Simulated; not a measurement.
# Band gap of PtSe2/PtSe2 (1T bilayer) from density functionals to GW

What gap does each level of theory give for PtSe2/PtSe2 (1T bilayer), and in what time?

Method: density functionals, hybrids and G0W0, plane waves, PAW.

### Step 1. The structure

The cell holds 6 atoms: 2 Pt and 4 Se. Its edges and angles: a = 3.722 Å, b = 3.722 Å, c = 39.000 Å, α = 90.0°, β = 90.0°, γ = 120.0°. It derives from Pt1Se2. Regions: layer 1 (PtSe2), 3 atoms (1 Pt and 2 Se); layer 2 (PtSe2), 3 atoms (1 Pt and 2 Se). Vacuum lies along c.

Coordinates:

```cif
data_structure
_symmetry_space_group_name_H-M 'P 1'
_symmetry_Int_Tables_number 1
_cell_length_a 3.7217
_cell_length_b 3.7217
_cell_length_c 39.0000
_cell_angle_alpha 90.000
_cell_angle_beta 90.000
_cell_angle_gamma 120.000
_cell_volume 467.81
loop_
_atom_site_label
_atom_site_type_symbol
_atom_site_fract_x
_atom_site_fract_y
_atom_site_fract_z
_atom_site_occupancy
Pt1 Pt 0.00000 0.00000 0.43287 1
Se2 Se 0.33333 0.66667 0.46628 1
Se3 Se 0.66667 0.33333 0.39899 1
Pt4 Pt 0.33333 0.66667 0.56714 1
Se5 Se 0.00000 0.00000 0.60101 1
Se6 Se 0.66667 0.33333 0.53353 1
```

The structure was relaxed with PBE-D3(BJ). At the settings of the band run the largest force is still 0.11 eV/Å. The runs that relaxed it are not among those shown. Spin-orbit coupling is left out unless a step names it. The Coulomb interaction is cut off across the vacuum.

The logs state that the PAW files were generated under PBE.

### Step 2. PBE on the 6×6×1 mesh

Levels along a band path and on the mesh show where this functional puts the band edges.

This step: DFT, PBE, plane waves, PAW; PAW set soft_1.

The input, input.yaml:

```yaml
crystal:
  lattice:
    - [3.7216582853, 0.0, 0.0]
    - [-1.8608291427, 3.2230506193, 0.0]
    - [0.0, 0.0, 39.0]
  atoms:
    - { symbol: Pt, position: [0.0, 0.0, 0.4328692957] }
    - { symbol: Se, position: [0.3333333333, 0.6666666667, 0.4662805225] }
    - { symbol: Se, position: [0.6666666667, 0.3333333333, 0.3989890657] }
    - { symbol: Pt, position: [0.3333333333, 0.6666666667, 0.5671446757] }
    - { symbol: Se, position: [0.0, 0.0, 0.6010109343] }
    - { symbol: Se, position: [0.6666666667, 0.3333333333, 0.5335265406] }
  periodic: [true, true, false]
kpoints:
  mp_grid: { grid: [6, 6, 1] }
  band_path:
    path:
      - [0, 0, 0]
      - [0.5, 0, 0]
      - [0.3333333333333, 0.3333333333333, 0]
      - [0, 0, 0]
    npoints: 10
hamiltonian:
  xc: pbe
  pseudopotentials: { kind: paw, paw: { folder: soft_1 } }
scf:
  occupations: { method: fermi_dirac, width: 0.02 }
  n_extra_bands: 6
output:
  eigenvalues: true
  forces: true
  stress: true
  write_density: true
  write_potential: true
  elf: true
  volumetric_format: npy
```

Started as:

```
$ dft run input.yaml --threads 3 --pin off --max-ram 92160MiB --backend cuda --events-out ev --progress --plain --runs-dir out --devices 1 --max-vram 13GiB
```

Numbers of over 12 decimals in the logs are rounded to 6 here.

The program printed:

```text
scf.n_extra_bands = 6 over 50 filled bands (N_el = 100.0): the run solves 56 bands
GPUs: using 1 of 1 available (devices: 1).
Engine: dft, x86_64-unknown-linux-gnu
Pseudopotentials: kind: paw
Pseudopotential: Pt, paw, valence charge 18, recommended cutoff 420 eV (normal), soft_1/Pt.paw
Pseudopotential: Se, paw, valence charge 16, recommended cutoff 420 eV (normal), soft_1/Se.paw
Functional definition: PBE
  parameter kappa = 0.804
  parameter beta = 0.066725
  exchange = pbe_x(kappa = kappa, mu = beta*pi^2/3)
  correlation = pbe_c(beta = beta)
device memory: the entry about to start is reckoned to put 6.0 GiB on a device that reports 57.1 GiB free (of which the cap on the GPU budget leaves the run 13.0 GiB)
GPU FFT provider: cuFFT
GPU libraries: cuBLAS 13.8.2, cuFFT 12.4.0, cuSOLVER 12.3.4
Crystal: 6 atoms, lattice volume = 467.809 Å³
Basis set: ecut = 420 eV, 9215 PW (Γ), exchange–correlation on 50×50×540 points (8 copies of the dense FFT grid, shifted against one another)
Bands: 56, of which v1, the nominal top of the filled ones, is band 50 counted from 1 (49 counted from 0)
Symmetry: 6 space group operations
Space group: P3m1 (ITA 156), of the structure as read, at distance tolerance 7.8e-5 Å
k-points: 7 of 36 (time reversal used)
Non-local potential: Pt, projectors of the file, l = 0: 3, l = 1: 2, l = 2: 2, l = 3: 1
Non-local potential: Se, projectors of the file, l = 0: 2, l = 1: 2, l = 2: 3, l = 3: 1
PAW form: soft (Blöchl's): semilocal exchange-correlation on the pseudo side does not see the compensation charge
PAW one-centre angular grid: Pt, 590 points (default); XC on 64 Gauss nodes
PAW one-centre angular grid: Se, 590 points (default); XC on 64 Gauss nodes
Initial density: superposition of atomic densities (neutral atoms: chi_scale 0, normalization atom)
Initial wavefunctions: pseudopotential atomic-orbital guess
GPU buffer pool allocated for 168750 grid points (all kernels)
GPU transforms: local potential and band sums: pruned to the plane-wave sphere, on 25×25×270
Functional: x = pbe(κ = 0.804, μ = 0.219515), c = pbe(β = 0.066725)
SCF iter   1: F=—  HF=-46929.630638 eV  |F-HF|=—  |Δ(HF+E_count)|=         —  Δρ=4.12e-2  dr2=8.74e0  ethr=3.10e-3  ⟨swp⟩=12.7  Hψ=2002  notcnv=0
preconditioner: auto → Resta (q_TF=auto, 2.110 Å⁻¹)  ε∞=3.0  [insulator: Δε(μ)=1.244 eV  Ē_g=8.037 eV  σ=0.020 eV  W_gap=1.00  n_scr=92 (ndim 8)  ℏωp=11.4 eV  f_vac=0.711  D(μ)=0.00/eV (n_scr^D=0)  ε∞_Penn≈3.0  vacuum switching on, ρ_ref=4.7e-3 e/Å³]
SCF iter   2: F=—  HF=-46928.710776 eV  |F-HF|=—  |Δ(HF+E_count)|=   9.20e-1  Δρ=2.02e-2  dr2=3.58e0  ethr=3.10e-3  ⟨swp⟩=4.0  Hψ=1014  notcnv=0  defer=14
SCF iter   3: F=—  HF=-46928.107085 eV  |F-HF|=—  |Δ(HF+E_count)|=   6.04e-1  Δρ=9.20e-3  dr2=2.85e-1  ethr=3.10e-3  ⟨swp⟩=3.0  Hψ=698  notcnv=0  defer=11
SCF iter   4: F=—  HF=-46928.125032 eV  |F-HF|=—  |Δ(HF+E_count)|=   1.79e-2  Δρ=4.93e-3  dr2=1.18e0  ethr=2.85e-4  ⟨swp⟩=5.1  Hψ=901  notcnv=0  defer=10
SCF iter   5: F=—  HF=-46928.069583 eV  |F-HF|=—  |Δ(HF+E_count)|=   5.54e-2  Δρ=1.23e-3  dr2=5.97e-2  ethr=2.85e-4  ⟨swp⟩=4.1  Hψ=677  notcnv=0  defer=10
SCF iter   6: F=—  HF=-46928.063347 eV  |F-HF|=—  |Δ(HF+E_count)|=   6.24e-3  Δρ=5.34e-4  dr2=4.68e-3  ethr=5.97e-5  ⟨swp⟩=4.0  Hψ=673  notcnv=0  defer=10
SCF iter   7: F=—  HF=-46928.063646 eV  |F-HF|=—  |Δ(HF+E_count)|=   3.00e-4  Δρ=2.50e-4  dr2=4.23e-4  ethr=4.68e-6  ⟨swp⟩=2.9  Hψ=597  notcnv=0  defer=10
SCF iter   8: F=—  HF=-46928.063946 eV  |F-HF|=—  |Δ(HF+E_count)|=   3.00e-4  Δρ=9.77e-5  dr2=9.89e-5  ethr=4.23e-7  ⟨swp⟩=3.0  Hψ=702  notcnv=0  defer=10
SCF iter   9: F=—  HF=-46928.064123 eV  |F-HF|=—  |Δ(HF+E_count)|=   1.77e-4  Δρ=4.87e-5  dr2=2.00e-5  ethr=9.89e-8  ⟨swp⟩=3.0  Hψ=648  notcnv=0  defer=10
SCF iter  10: F=—  HF=-46928.064125 eV  |F-HF|=—  |Δ(HF+E_count)|=   1.70e-6  Δρ=1.44e-5  dr2=7.97e-7  ethr=2.00e-8  ⟨swp⟩=3.0  Hψ=684  notcnv=0  defer=10
SCF iter  11: F=—  HF=-46928.064126 eV  |F-HF|=—  |Δ(HF+E_count)|=   1.28e-6  Δρ=4.98e-6  dr2=1.82e-7  ethr=7.97e-10  ⟨swp⟩=4.1  Hψ=934  notcnv=0  defer=10
SCF iter  12: F=-46928.064126 eV  HF=-46928.064126 eV  |F-HF|=4.63e-8  |Δ(HF+E_count)|=   1.63e-7  Δρ=1.43e-6  dr2=1.45e-8  ethr=1.00e-10  ⟨swp⟩=25.1  Hψ=3886  notcnv=0
SCF 1 converged in 12 iterations: F = -46928.064126 eV  dr2 = 1.45e-8
  Residual-converged pass: ⟨swp⟩=1.0  Hψ=420  notcnv=0  max |occ|·‖R‖ = 7.0e-9 eV (tolerance 1.0e-8 eV)  dr2=1.45e-8  dr2_onsite=1.09e-9  max |Δocc| = 3.7e-20
[...]
device memory: the entry about to start is reckoned to put 4.3 GiB on a device that reports 52.3 GiB free (of which the cap on the GPU budget leaves the run 13.0 GiB)
NSCF: frozen V_eff on 31 k-points
WARN: The input density's exchange-correlation potential varies sharply where the density is thin. Do not read a vacuum level from v_tot or v_xc, or from such a field of the output density. On a cell that repeats whose density bears no net charge and no dipole along the vacuum's axis use v_es (v_loc + v_h of the components); under efield.dipole_correction with no amplitude use v_es + v_field, which holds any external [...]
SCF converged after 12 iterations
Free energy (F): -46928.064126 eV
Harris-Foulkes:  -46928.064126 eV  (|F-HF|=4.63e-8)
Internal energy: -46928.064126 eV  (E = F + TS)
E sigma→0 (E₀):  -46928.064126 eV
Fermi energy:    -4.722077 eV
--- Per-component energies (eV) ---
  E_band       = -3699.984631
  E_kinetic    = 1633.910723
  E_local      = -501782.734760  (includes V_loc(G=0)·N_el)
  E_nonlocal   = -1008.708071
  E_hartree    = 249875.906470
  E_xc         = -804.893510
  E_vxc        = -904.087383  (∫ρ·V_xc dr)
  E_paw        = -27489.006006  (= ΣΔE_a)
  E_vpaw       = -1390.156456  (= ΣTr[D̂ρ^β])
  E_aug_tail   = 0.000796  (compensation charges beyond the density's cutoff)
  E_ewald      = 232647.460231
  E_smearing   = -0.000000  (= −TS)
  E_closure    = -0.000000  (closes the sum)
  Σ components = -46928.064126   (vs F -46928.064126, Δ=0.00e0)
--- Forces (eV/Å), atoms counted from 1 ---
  atom   1  Pt     0.00000000     0.00000000    -0.10023155
  atom   2  Se     0.00000000    -0.00000000    -0.04931036
  atom   3  Se    -0.00000000     0.00000000    -0.10761615
  atom   4  Pt     0.00000000     0.00000000     0.09679944
  atom   5  Se    -0.00000000    -0.00000000     0.10746252
  atom   6  Se     0.00000000    -0.00000000     0.05290072
  max |Σ_I F_I| component: 4.61e-6 eV/Å
--- 2D stress c σ (N/m, compression-positive) ---
        3.068735       0.000000       0.000000
        0.000000       3.068735       0.000000
        0.000000       0.000000       0.000000
  P = ½ c Tr σ = 3.0687 N/m
--- Band table (eV; the first three rows and the last of 7) ---
  k-point 0: bands = [... 46 lower, -5.8950, -5.6517, -5.6517, -5.2797, -2.9349, -2.9349, -2.6362, -2.6362, ... 2 higher]
  k-point 1: bands = [... 46 lower, -5.9735, -5.8551, -5.6986, -5.1621, -4.0505, -3.7270, -3.2916, -2.8990, ... 2 higher]
  k-point 2: bands = [... 46 lower, -6.7250, -6.4756, -6.4536, -6.0531, -4.1712, -3.4055, -3.3977, -2.8894, ... 2 higher]
  k-point 6: bands = [... 46 lower, -6.9147, -6.7126, -6.5368, -6.5258, -4.3036, -3.9984, -3.8890, -3.3532, ... 2 higher]
```

Wall time 12 s (1 × NVIDIA H100 80GB HBM3 (shared by 6 runs) with 3 threads of AMD EPYC 7R13 (Zen 3), shared host); peak memory 1.1 GiB.

Reading the cycles: dr2 is the Hartree energy of the density residual (eV), the measure of convergence; HF is the Harris–Foulkes estimate of the energy, which meets the free energy F at convergence.

Numbers from this step:

| Quantity | Value |
| --- | --- |
| filled bands | 50 |
| gap | 0.4395 eV |
| valence top at | k = (0.067, 0.067, 0.000) |
| conduction bottom at | k = (0.250, 0.000, 0.000) |
| least direct gap | 1.076 eV |
| cell height | 39.00 Å |
| thickness between outer atoms | 7.879 Å |
| ionisation potential (top face) | 4.900 eV |
| electron affinity (top face) | 4.461 eV |

Over mesh and path the gap is 0.439 eV, from k = (0.067, 0.067, 0.000) to k = (0.250, 0.000, 0.000). The least direct gap found is 1.076 eV, at k = (0.200, 0.000, 0.000). On the 6×6×1 mesh alone the same run gives 0.859 eV, so that mesh misses an edge of PBE: 0.859 − 0.439 = +0.420 eV. The program's warnings for this run: xc potential rough in thin density.

### Step 3. PBE+SOC on the 6×6×1 mesh

This run has two-component orbitals with spin-orbit coupling.

This step: DFT, PBE with spin-orbit coupling, plane waves, PAW; PAW set soft_1.

input.yaml, the sections that differ from step 2:

```yaml
kpoints:
  mp_grid: { grid: [6, 6, 1] }
  band_path:
    path:
      - [0.0, 0.0, 0.0]
      - [0.5, 0.0, 0.0]
      - [0.3333333333, 0.3333333333, 0.0]
      - [0.0666666667, 0.0666666667, 0.0]
      - [0.25, 0.0, 0.0]
      - [0.2, 0.0, 0.0]
    npoints: 1
hamiltonian:
  xc: pbe
  pseudopotentials: { kind: paw_fr, paw: { folder: soft_1 } }
scf:
  occupations: { method: fermi_dirac, width: 0.02 }
  n_extra_bands: 12
magnetization:
  noncollinear: true
  spin_orbit: true
# crystal, output: as in step 2
```

The program printed:

```text
[...]
GPUs: using 1 of 1 available (devices: 1).
[...]
non-collinear run that drives no moment, with spin-orbit: no starting moment large enough to seed its density (crystal.atoms[].spin), no starting occupations that ask for one, no magnetisation constraint and no magnetic field, so the semilocal B_xc is pinned to zero
[...]
GPU FFT provider: cuFFT
GPU libraries: cuBLAS 13.8.2, cuFFT 12.4.0, cuSOLVER 12.3.4
Crystal: 6 atoms, lattice volume = 467.809 Å³
Basis set: ecut = 420 eV, 9215 PW (Γ), exchange–correlation on 50×50×540 points (8 copies of the dense FFT grid, shifted against one another)
Bands: 112, of which v1, the nominal top of the filled ones, is band 100 counted from 1 (99 counted from 0)
Symmetry: 6 space group operations + 6 with time reversal
[...]
k-points: 7 of 36 (time reversal used)
[...]
atom   2  Se     0.00000000    -0.00000000    -0.04308104
  atom   3  Se    -0.00000000     0.00000000    -0.12418661
  atom   4  Pt     0.00000000     0.00000000     0.10240774
  atom   5  Se    -0.00000000    -0.00000000     0.12436938
  atom   6  Se     0.00000000    -0.00000000     0.04407729
  max |Σ_I F_I| component: 2.03e-5 eV/Å
--- 2D stress c σ (N/m, compression-positive) ---
        3.125705       0.000000       0.000000
        0.000000       3.125705       0.000000
        0.000000       0.000000       0.000000
  P = ½ c Tr σ = 3.1257 N/m
--- Band table (eV; the first three rows and the last of 7) ---
  k-point 0: bands = [... 96 lower, -5.4465, -5.4465, -5.2135, -5.2135, -2.9611, -2.9611, -2.9124, -2.9124, ... 8 higher]
  k-point 1: bands = [... 96 lower, -5.6338, -5.6210, -5.1194, -5.1021, -4.0639, -4.0236, -3.7468, -3.7158, ... 8 higher]
  k-point 2: bands = [... 96 lower, -6.3299, -6.2939, -5.9603, -5.9462, -4.1520, -4.1426, -3.4359, -3.4120, ... 8 higher]
  k-point 6: bands = [... 96 lower, -6.6041, -6.4714, -6.4478, -6.4290, -4.3092, -4.2583, -4.0109, -3.9829, ... 8 higher]
[key lines of the parts left out:]
SCF converged after 13 iterations
Magnetization: |M| = 0.0000 μB,  M = (+0.0000, +0.0000, +0.0000) μB
Free energy (F): -46998.033729 eV
Fermi energy:    -4.692085 eV
```

The job ended after 14 s (1 × NVIDIA H100 80GB HBM3 (shared by 6 runs) with 3 threads; peak memory 1.5 GiB; 23 s of CPU time).

Numbers from this step:

```
gap                             : 0.3919 eV
valence top at                  : k = (0.067, 0.067, 0.000)
conduction bottom at            : k = (0.250, 0.000, 0.000)
least direct gap                : 0.9898 eV
cell height                     : 39.00 Å
thickness between outer atoms   : 7.879 Å
ionisation potential (top face) : 4.831 eV
electron affinity (top face)    : 4.439 eV
```

Over mesh and listed points the gap is 0.392 eV, from k = (0.067, 0.067, 0.000) to k = (0.250, 0.000, 0.000). The least direct gap found is 0.990 eV, at k = (0.200, 0.000, 0.000). On the 6×6×1 mesh alone the same run gives 0.793 eV, so that mesh misses an edge of PBE+SOC: 0.793 − 0.392 = +0.401 eV. PBE+SOC against PBE: 0.392 − 0.439 = −0.047 eV, with the same mesh, set of files (read in its fully relativistic form for the spin-orbit run) and cutoff, and both edges at the same k points. The spin-orbit run sees mesh and listed points alone, so its gap is an upper bound: the coupling can move an edge off these points, the more so as this crystal has no centre of inversion, and the change over the zone, its sign included where it is small, is not known. The program's warnings for this run: xc potential rough in thin density.

### Step 4. HSE06 on the 6×6×1 mesh

HSE06 mixes in a quarter of exact exchange at short range.

This step: DFT, HSE06, plane waves, PAW; PAW set soft_1.

input.yaml, the sections that differ from step 3:

```yaml
hamiltonian:
  xc: hse06
  pseudopotentials: { kind: paw, paw: { folder: soft_1 } }
scf:
  occupations: { method: fixed }
  n_extra_bands: 6
output:
  eigenvalues: true
# crystal, kpoints: as in step 3
# magnetization: removed
```

The program printed:

```text
[...]
GPUs: using 1 of 1 available (devices: 1).
[...]
davidson cushion auto → on  (no smearing: the cushion is to keep the highest requested band from converging to the state above it; pin scf.eigensolver.cushion to override)
[...]
GPU FFT provider: cuFFT
GPU libraries: cuBLAS 13.8.2, cuFFT 12.4.0, cuSOLVER 12.3.4
Crystal: 6 atoms, lattice volume = 467.809 Å³
Basis set: ecut = 420 eV, 9215 PW (Γ)
[...]
k-point 0: bands = [... 46 lower, -6.3706, -6.0978, -6.0978, -5.6133, -2.7849, -2.7849, -2.4397, -2.4397, ... 2 higher]
  k-point 1: bands = [... 46 lower, -6.5524, -6.4381, -6.2381, -5.5851, -3.9805, -3.6228, -3.1355, -2.6901, ... 2 higher]
  k-point 2: bands = [... 46 lower, -7.4672, -7.1443, -7.0986, -6.6647, -4.0682, -3.2355, -3.2333, -2.6564, ... 2 higher]
  k-point 6: bands = [... 46 lower, -7.9138, -7.6677, -7.4201, -7.4007, -4.1846, -3.8578, -3.7131, -3.1380, ... 2 higher]
  the weakly bound empty levels are not read free of the cell's end (exact_exchange)
[key lines of the parts left out:]
Free energy (F): -46938.353709 eV
Fermi energy:    -5.585124 eV
```

Run time: 52 s. Hardware: 1 × NVIDIA H100 80GB HBM3 (shared by 6 runs) with 3 threads; peak memory 2 GiB; 77 s of CPU time.

This step gave:

```
gap                             : 0.9097 eV
valence top at                  : k = (0.067, 0.067, 0.000)
conduction bottom at            : k = (0.250, 0.000, 0.000)
least direct gap                : 1.591 eV
ionisation potential (top face) : 5.280 eV
electron affinity (top face)    : 4.370 eV
exact-exchange fraction         : 0.25
```

Over mesh and listed points the gap is 0.910 eV, from k = (0.067, 0.067, 0.000) to k = (0.250, 0.000, 0.000). The least direct gap found is 1.591 eV, at k = (0.200, 0.000, 0.000). On the 6×6×1 mesh alone the same run gives 1.401 eV, so that mesh misses an edge of HSE06: 1.401 − 0.910 = +0.491 eV. HSE06 against PBE: 0.910 − 0.439 = +0.471 eV, with the same mesh, files and cutoff, and both edges at the same k points.

### Step 5. G0W0@PBE, 6×6×1 mesh, 760 empty bands, screening to 80 eV, PAW set soft_1 files

G0W0 replaces the xc potential by a self-energy built once from the orbitals of the start. Levels are corrected in the window of bands that the input names, at points of the mesh.

This step: G0W0 on PBE, plane waves, PAW; PAW set soft_1.

input.yaml: that of step 4 with these lines changed.

```diff
@@ -15,13 +15,4 @@
   mp_grid: { grid: [6, 6, 1] }
-  band_path:
-    path:
-      - [0.0, 0.0, 0.0]
-      - [0.5, 0.0, 0.0]
-      - [0.3333333333, 0.3333333333, 0.0]
-      - [0.0666666667, 0.0666666667, 0.0]
-      - [0.25, 0.0, 0.0]
-      - [0.2, 0.0, 0.0]
-    npoints: 1
 hamiltonian:
-  xc: hse06
+  xc: pbe
   pseudopotentials: { kind: paw, paw: { folder: soft_1 } }
@@ -29,4 +20,8 @@
   occupations: { method: fixed }
-  n_extra_bands: 6
-output:
-  eigenvalues: true
+  convergence: { dr2_threshold: 1.0e-10 }
+gw:
+  n_empty_bands: 760
+  ecut_chi: 80.0
+  qp_bands: [v2, c2]
+  qp_kpoints: band_edges
+  screening: { model: contour_deformation }
```

The program printed:

```text
GPUs: using 1 of 1 available (devices: 1).
[...]
GPU FFT provider: cuFFT
GPU libraries: cuBLAS 13.8.2, cuFFT 12.4.0, cuSOLVER 12.3.4
Crystal: 6 atoms, lattice volume = 467.809 Å³
Basis set: ecut = 420 eV, 9215 PW (Γ)
Bands: 60, of which v1, the nominal top of the filled ones, is band 50 counted from 1 (49 counted from 0)
Symmetry: 6 space group operations
[...]
k-points: 7 of 36 (time reversal used)
[...]
1    52     -3.7269   -16.0614    -2.6794   -19.0815  0.7166    -3.3804    -3.3863  root
[...]
6    49     -6.5366   -24.5284     3.2009   -21.0776  0.6948    -6.7898    -6.7866  root
     6    50     -6.5257   -24.5993     3.2518   -21.0932  0.6905    -6.7830    -6.7799  root
     6    51     -4.3035   -16.6276    -2.7703   -19.7800  0.7182    -3.9158    -3.9214  root
     6    52     -3.9983   -15.9040    -3.0133   -19.2805  0.7118    -3.6292    -3.6352  root
[key lines of the parts left out:]
SCF converged after 17 iterations
Free energy (F): -46928.064135 eV
Fermi energy:    -5.162022 eV
```

It took 65 s on 1 × NVIDIA H100 80GB HBM3 (shared by 6 runs) with 3 threads; peak memory 2.8 GiB; 93 s of CPU time.

Numbers from this step:

```yaml
bands_summed: 810
plane_waves_in_the_screening_matrix: 771
g0w0_gap_over_the_corrected_points: 1.418 eV
k_of_the_valence_top: 0, 0.1667, 0
k_of_the_conduction_bottom: 0.3333, 0.3333, 0
starting_gap_on_the_mesh: 0.8585 eV
z_at_the_valence_top: 0.7197
z_at_the_conduction_bottom: 0.7182
least_direct_g0w0_gap_over_the_corrected_points: 1.618 eV
```

Over 6 of 7 irreducible mesh points the G0W0 gap is 1.418 eV, from k = (0.000, 0.167, 0.000) to k = (0.333, 0.333, 0.000). The PBE gap of this run on the mesh is 0.859 eV. The two states that bound the G0W0 gap lie that far apart at the start, so the correction of the gap is 1.418 − 0.859 = +0.559 eV.

(Continued in part 2 of 2.)

[Paths, hosts, dates, memory and timing lines, banners, echoed tables and standing remarks are left out of the program output.]

[Logs are printed without paths, hosts, clocks, repeated set-up lines and the standing remarks that a program may print on its own settings, such as how far it seeks lower states.]

[Runs of the session that timed out or met a known fault of the program may be left out.]

[Cells called generated may have been cut or substituted from an entry of the Crystallography Open Database or the Materials Project.]

[Hosts, paths, dates, database ids (printed as entryN), source tags and the programs' standing remarks are cut or masked in the printed files.]
